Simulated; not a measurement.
# From LDA to G0W0: Si3H4C3 (hydrogen-terminated (110) film, 3 layers), part 2 of 2

Aim: the quasiparticle gap of Si3H4C3 (hydrogen-terminated (110) film, 3 layers), starting from LDA.

LDA, then G0W0 on it, plane waves, PAW. Known limits of the many-body steps: not at the basis limit; coarse mesh for a sheet.

So far. Step 2 (Bands along the symmetry lines): The gap is indirect, with the least direct gap 0.19 eV higher.

## Step 3: The quasiparticle correction

G0W0 replaces the xc potential by the self-energy, built once from these orbitals. Only a window of levels is corrected, while the sums run over the empty bands that the input names. This step takes PAW set soft_1 files.

This step: G0W0 on LDA, plane waves, PAW; PAW set soft_1.

File input.yaml:

```yaml
crystal:
  lattice:
    - [3.082985566, 0.0, 0.0]
    - [0.0, 4.36, 0.0]
    - [0.0, 0.0, 34.2]
  atoms:
    - { symbol: Si, position: [1.0, 0.0043723488, 0.4558500579] }
    - { symbol: C, position: [1.0, 0.7500028211, 0.5] }
    - { symbol: Si, position: [0.5, 0.5037121265, 0.5] }
    - { symbol: C, position: [0.5, 0.2445739916, 0.4563536953] }
    - { symbol: Si, position: [0.0, 0.0043723488, 0.5441499421] }
    - { symbol: C, position: [0.5, 0.2445739916, 0.5436463047] }
    - { symbol: H, position: [1.0, 0.8080136711, 0.4195746327] }
    - { symbol: H, position: [0.5, 0.3882145997, 0.4296265079] }
    - { symbol: H, position: [1.0, 0.8080136711, 0.5804253673] }
    - { symbol: H, position: [0.5, 0.3882145997, 0.5703734921] }
  periodic: [true, true, false]
kpoints:
  mp_grid: { grid: [6, 4, 1] }
hamiltonian:
  xc: lda
  pseudopotentials: { kind: paw, paw: { folder: soft_1 }, xc_functional: pbe }
scf:
  occupations: { method: fixed }
  convergence: { dr2_threshold: 1.0e-10 }
gw:
  n_empty_bands: 678
  ecut_chi: 75.0
  qp_bands: [v3, c3]
  qp_kpoints: band_edges
  screening: { model: contour_deformation }
```

On the command line:

```sh
dft run input.yaml --threads 3 --pin off --max-ram 92160MiB --backend cuda --events-out ev --progress --plain --runs-dir out --devices 1 --max-vram 13GiB
```

Numbers of over 12 decimals in the logs are rounded to 6 here.

What it wrote:

```text
GPUs: using 1 of 1 available (devices: 1).
[...]
GPU FFT provider: cuFFT
GPU libraries: cuBLAS 13.8.2, cuFFT 12.4.0, cuSOLVER 12.3.4
Crystal: 10 atoms, lattice volume = 459.710 Å³
Basis set: ecut = 420 eV, 8967 PW (Γ)
Bands: 24, of which v1, the nominal top of the filled ones, is band 14 counted from 1 (13 counted from 0)
Symmetry: 4 space group operations
[...]
k-points: 12 of 24 (time reversal used)
[...]
GPU buffer pool allocated for 172800 grid points (all kernels)
[...]
SCF iter   1: F=—  HF=-2626.265198 eV  |F-HF|=—  |Δ(HF+E_count)|=         —  Δρ=6.22e-2  dr2=2.27e1  ethr=3.10e-3  ⟨swp⟩=7.9  Hψ=1966  notcnv=0  defer=91
[...]
SCF iter  12: F=-2618.809571 eV  HF=-2618.809571 eV  |F-HF|=7.59e-11  |Δ(HF+E_count)|=  3.68e-11  Δρ=7.01e-8  dr2=4.51e-11  ethr=1.00e-12  ⟨swp⟩=23.9  Hψ=2742  notcnv=0
SCF 1 converged in 12 iterations: F = -2618.809571 eV  dr2 = 4.51e-11
[...]
NSCF: frozen V_eff on 12 k-points, pencils in batches of 32, up to order 96
the band table was solved once the SCF had ended and its energy, with any forces and stress, was formed, with the checks that follow a solve (2175 applications of the Hamiltonian). They found nothing against the state; the energy, forces and stress were not computed again (output.eigenvalues in the input reference)
[...]
NSCF: frozen V_eff on 12 k-points
G₀W₀ screening: q 1/12
[... further progress lines ...]
SCF converged after 12 iterations
Free energy (F): -2618.809571 eV
[...]
Internal energy: -2618.809571 eV  (E = F + TS)
E sigma→0 (E₀):  -2618.809571 eV
Fermi energy:    -5.469936 eV
[...]
--- Band table (eV; the first three rows and the last of 12) ---
  k-point 0: bands = [... 10 lower, -6.4824, -6.4659, -6.1934, -5.4699, -2.6522, -1.1630 (-1.1631°), -0.7877 (-0.7878°), -0.0014 (-0.0039°?), ... 6 higher]
  k-point 1: bands = [... 10 lower, -6.6155, -6.4190, -6.1630, -5.9294, -2.0854, -0.7884 (-0.7884°), -0.4454 (-0.4455°), 0.1507 (0.1505°), ... 6 higher]
  k-point 2: bands = [... 10 lower, -6.9243, -6.7940, -6.3707, -6.2499, -0.9511, -0.4151, -0.2890, 0.1839 (0.1839°), ... 6 higher]
  k-point 11: bands = [... 10 lower, -7.8847, -7.5180, -7.2596, -7.0504, -0.5171, 0.0970, 0.3635, 0.3908, ... 6 higher]
  ° read free of the cell's end (the report's vacuum.weakly_bound_levels)
[...]
--- G₀W₀: contour deformation, 6 samples at zero and on the imaginary axis and 1 off it, 24 q-points, 678 empty bands' worth ---
  eigenvalues of the whole cell's RPA ε∞ on this k-mesh (on a slab, of 1 + 4πα/V) = 1.1524, 1.7521, 1.8552; static W/v taken at q = 0 is 0.686181
  gw.qp_kpoints: band_edges: 5 of 12 stored k-points solved, in 1 pass; an edge of the gap read off the rows below is read off those points alone
    valence top: of the k-points left out ik 4 came nearest to being solved in a further pass, in band 14 (counted from 1, as in the quasiparticle table): it holds the edge there only if its correction is more favourable than any solved in that band by at least 0.738 eV; those differ by 0.660 eV
    conduction bottom: of the k-points left out ik 6 came nearest to being solved in a further pass, in band 15 (counted from 1, as in the quasiparticle table): it holds the edge there only if its correction is more favourable than any solved in that band by at least 0.900 eV; those differ by 0.100 eV
    ik  band        ε_KS         Σx   Σc(E_QP)       V_xc       Z   E_QP_lin       E_QP  E_QP is
     0    12     -6.4659   -18.7213     2.2270   -15.7603  0.7896    -7.2056    -7.2000  root
     0    13     -6.1934   -17.6325     2.1761   -14.4147  0.7951    -7.2467    -7.2351  root
     0    14     -5.4699   -18.5983     1.9776   -16.0488  0.7946    -6.0449    -6.0419  root
     0    15     -2.6522    -6.0131    -3.4266   -10.5272  0.8277    -1.5543    -1.5647  root
     0    16     -1.1630    -4.0639    -2.7450    -7.7728  0.8578    -0.1911    -0.1992  root
     0    17     -0.7877    -1.8706    -1.9046    -4.3927  0.8878    -0.1671    -0.1703  root
     1    12     -6.4190   -18.7600     2.2229   -15.8101  0.7898    -7.1514    -7.1460  root
     1    13     -6.1630   -18.1394     2.1617   -15.1146  0.7933    -7.0337    -7.0261  root
     1    14     -5.9294   -18.5578     2.0767   -15.8555  0.7927    -6.5587    -6.5550  root
     1    15     -2.0854    -5.9060    -3.5051   -10.5269  0.8273    -0.9580    -0.9696  root
     1    16     -0.7884    -4.3640    -2.9126    -8.3021  0.8507     0.2470     0.2371  root
     1    17     -0.4454    -2.4504    -2.2338    -5.4429  0.8737     0.3185     0.3132  root
     5    12     -6.7642   -18.4900     2.3198   -15.3435  0.7893    -7.5982    -7.5910  root
     5    13     -6.6403   -18.1315     2.2267   -15.0320  0.7899    -7.5213    -7.5131  root
     5    14     -6.4905   -18.2382     2.2027   -15.1946  0.7910    -7.3389    -7.3315  root
     5    15     -0.2144    -4.2317    -3.3031    -8.6593  0.8360     0.9245     0.9101  root
     5    16      0.0543    -4.7696    -3.3410    -9.2696  0.8331     1.2284     1.2133  root
     5    17      0.2359    -4.5402    -3.1942    -8.8890  0.8346     1.4061     1.3904  root
     9    12     -8.1851   -18.1741     2.6646   -14.4139  0.7774    -9.2978    -9.2806  root
     9    13     -7.7026   -18.4121     2.5753   -14.9345  0.7830    -8.6148    -8.6048  root
     9    14     -7.2977   -17.2526     2.3435   -13.7197  0.7874    -8.5049    -8.4871  root
     9    15     -2.8421    -6.2977    -3.5478   -10.9675  0.8227    -1.7090    -1.7202  root
     9    16     -1.6978    -7.0294    -3.6338   -11.8165  0.8164    -0.5322    -0.5445  root
     9    17     -0.3861    -5.2667    -3.7471   -10.2650  0.8203     0.8827     0.8650  root
    10    12     -7.8513   -18.4092     2.6369   -14.8140  0.7833    -8.8211    -8.8096  root
    10    13     -7.5385   -18.1112     2.4822   -14.6278  0.7837    -8.5520    -8.5396  root
    10    14     -7.1609   -17.2821     2.3360   -13.7144  0.7884    -8.4115    -8.3925  root
    10    15     -1.5785    -6.3790    -3.6979   -11.2645  0.8207    -0.3774    -0.3908  root
    10    16     -1.4670    -6.7504    -3.7414   -11.7320  0.8143    -0.2112    -0.2268  root
    10    17     -0.8520    -5.5900    -3.6951   -10.5298  0.8253     0.4087     0.3928  root
```

The job ended after 70 s (1 × NVIDIA H100 80GB HBM3 (shared by 6 runs) with 3 threads of AMD EPYC 7R13 (Zen 3), shared host; peak memory 3.2 GiB).

This step gave:

```yaml
bands_summed: 692
plane_waves_in_the_screening_matrix: 675
q_points_in_the_mesh: 24
g0w0_gap_on_the_mesh: 4.322 eV
k_of_the_valence_top: 0, 0, 0
k_of_the_conduction_bottom: -0.5, 0, 0
starting_gap_on_the_mesh: 2.628 eV
z_at_the_valence_top: 0.7946
z_at_the_conduction_bottom: 0.8227
least_direct_g0w0_gap_on_the_computed_points: 4.477 eV
```

The gap on the mesh goes from 2.63 eV to 4.32 eV, a correction of +1.69 eV. Between the two edge states, bare exchange in place of the xc potential would open the gap by 7.22 eV, and correlation takes back 5.53 eV.

Limits: finite bands, cutoff and mesh; coarse mesh for a sheet. v1 is the top filled band, c1 the lowest empty one. Levels before and after the correction, in eV, zero at the valence-band top of each column:

```tsv
	conduction bottom	valence top
Kohn-Sham	2.63	0.00
G0W0	4.32	0.00
```

```tsv
	level	occupation	energy (eV)
Kohn-Sham	Γ v3	2	-0.996
Kohn-Sham	Γ v2	2	-0.723
Kohn-Sham	Γ v1	2	0.000
Kohn-Sham	Γ c1	0	2.818
Kohn-Sham	Γ c2	0	4.307
Kohn-Sham	Γ c3	0	4.682
Kohn-Sham	(-0.5 0 0) v3	2	-2.715
Kohn-Sham	(-0.5 0 0) v2	2	-2.233
Kohn-Sham	(-0.5 0 0) v1	2	-1.828
Kohn-Sham	(-0.5 0 0) c1	0	2.628
Kohn-Sham	(-0.5 0 0) c2	0	3.772
Kohn-Sham	(-0.5 0 0) c3	0	5.084
G0W0	Γ v3	2	-1.158
G0W0	Γ v2	2	-1.193
G0W0	Γ v1	2	0.000
G0W0	Γ c1	0	4.477
G0W0	Γ c2	0	5.843
G0W0	Γ c3	0	5.872
G0W0	(-0.5 0 0) v3	2	-3.239
G0W0	(-0.5 0 0) v2	2	-2.563
G0W0	(-0.5 0 0) v1	2	-2.445
G0W0	(-0.5 0 0) c1	0	4.322
G0W0	(-0.5 0 0) c2	0	5.497
G0W0	(-0.5 0 0) c3	0	6.907
```

How the two edges are built up, in eV (the quasiparticle level is the starting level plus Σx plus Σc less Vxc):

```tsv
run	edge	start	Σx	Σc	Vxc	Z	QP
G0W0	valence top	-5.47	-18.60	1.98	-16.05	0.79	-6.04
G0W0	conduction bottom	-2.84	-6.30	-3.55	-10.97	0.82	-1.72
```

## Step 4: Results

- LDA gap: 2.63 eV, indirect
- G0W0 gap on the mesh: 4.32 eV, from k = Γ to k = (-0.500, 0.000, 0.000)
- GW settings: 6×4×1 mesh, 678 empty bands, screening to 75 eV, PAW set soft_1 files
- known limits: not at the basis limit; coarse mesh for a sheet

**Reading.** G0W0 changes the gap by +1.69 eV, from 2.63 eV to 4.32 eV on the mesh: the valence edge shifts by −0.57 eV and the conduction edge by +1.12 eV on the run's own scale; in a sheet such absolute shifts are far from their band limit. Z is 0.79 and 0.82 at the edges, as usual for well-defined quasiparticles. The GW step took 70 s, about 4.6 times the 15 s of the LDA step. The run is at finite bands, cutoff and mesh; with a second rung (288 bands and 41 eV gave 4.06 eV, 692 bands and 75 eV 4.32 eV), a line in one over the bands estimates the limit at 4.51 eV on this mesh. In a film the band edges may be surface states, so its gap need not approach the bulk's. At these cutoffs the gaps of films stand short of the band limit, often by tenths of an eV, while the trend with thickness is less touched. The mesh in the plane is coarse for a sheet; gap and any exciton binding can still move on denser ones.

[Paths, hosts, dates, memory and timing lines, banners, echoed tables and standing remarks are left out of the program output.]

[Logs are printed without paths, hosts, clocks, repeated set-up lines and the standing remarks that a program may print on its own settings, such as how far it seeks lower states.]

[Runs of the session that timed out or met a known fault of the program may be left out.]

[Cells called generated may have been cut or substituted from an entry of the Crystallography Open Database or the Materials Project.]

[Hosts, paths, dates, database ids (printed as entryN), source tags and the programs' standing remarks are cut or masked in the printed files.]
